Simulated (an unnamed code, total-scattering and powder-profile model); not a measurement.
# A powder scan of CaMg2H5

Simulated profile: kinematic lines, pseudo-Voigt shape with a Gaussian part from the instrument and a Lorentzian part 0.9λ/(D cos θ) + 4ε tan θ from the sample; no absorption or asymmetry.

Set-up: Cu Kα1+Kα2 X-rays, λ = 1.5406 Å (Kα1); 10° to 70° in steps of 0.013°; instrument width H² = U tan²θ + V tan θ + W with U = 0.0154, V = -0.0026, W = 0.00914 deg²; strongest peak 30000 counts, Poisson noise, background 5 % of it at low angle. The phase is pure CaMg2H5. A made-up structure: cell and coordinates come from a PBE relaxation of a made-up starting structure. Peaks picked from the smoothed scan:

```
2θ (°)  height  FWHM (°)
11.107   100.0     0.107
22.319     0.9     0.166
24.955     1.7     0.158
27.385    61.2     0.146
33.716    99.6     0.167
35.572    37.7     0.168
37.372     7.4     0.181
42.425     0.5     0.249
45.521     5.7     0.204
49.829    14.4     0.229
51.173    11.0     0.228
52.547     2.2     0.251
59.035    12.4     0.274
62.689    19.1     0.274
63.948     6.3     0.281
```

Picked widths are read at half the prominence, so those of peaks with close neighbours or at the end of the range are artefacts. Each line has a Kα2 partner, which isn't picked apart here.

Q: What cell do the peaks give, and how far can it be trusted?

On tetragonal axes (1/d² = (h² + k²)/a² + l²/c²) the peaks free of neighbours at other d are 11.107° = 001, 27.385° = 101, 35.572° = 110, 37.372° = 111, 45.521° = 004, 49.829° = 113, 51.173° = 200, 52.547° = 201, 63.948° = 105. Least squares on the picked positions gives a = 3.5667 Å, c = 7.9651 Å, r.m.s. 0.0058° in 2θ. The other picked peaks are weak, overlap or lie at the end of the range, and are left out of the fit. Where Kα1 and Kα2 aren't resolved the maximum lies above the Kα1 position, which biases the cell low.

The simulation used a = 3.5673 Å, c = 7.9660 Å in P4/mmm, with microstrain 0.0005; 19 lines above 0.2 % of the strongest lie in the range and 15 maxima were picked. The fitted edges miss the true ones by up to 0.0010 Å.

In the true structure no condition holds for general hkl: the lattice is primitive. The space group sets no further condition on zones or rows. Absences alone leave P4, P-4, P4/m, P422, P4mm, P-42m, P-4m2 and P4/mmm; intensities must choose among them.

Measured cost: 5.7 s on 4 threads of Arm Neoverse V2, shared host (unnamed code, cell relaxation, PBE, CaMg2H5, 8 atoms, k-mesh 7×7×4, cutoff 420 eV).

[Logs are printed without paths, hosts, clocks, repeated set-up lines and the standing remarks that a program may print on its own settings, such as how far it seeks lower states.]

[A formula made up here can match a known compound.]
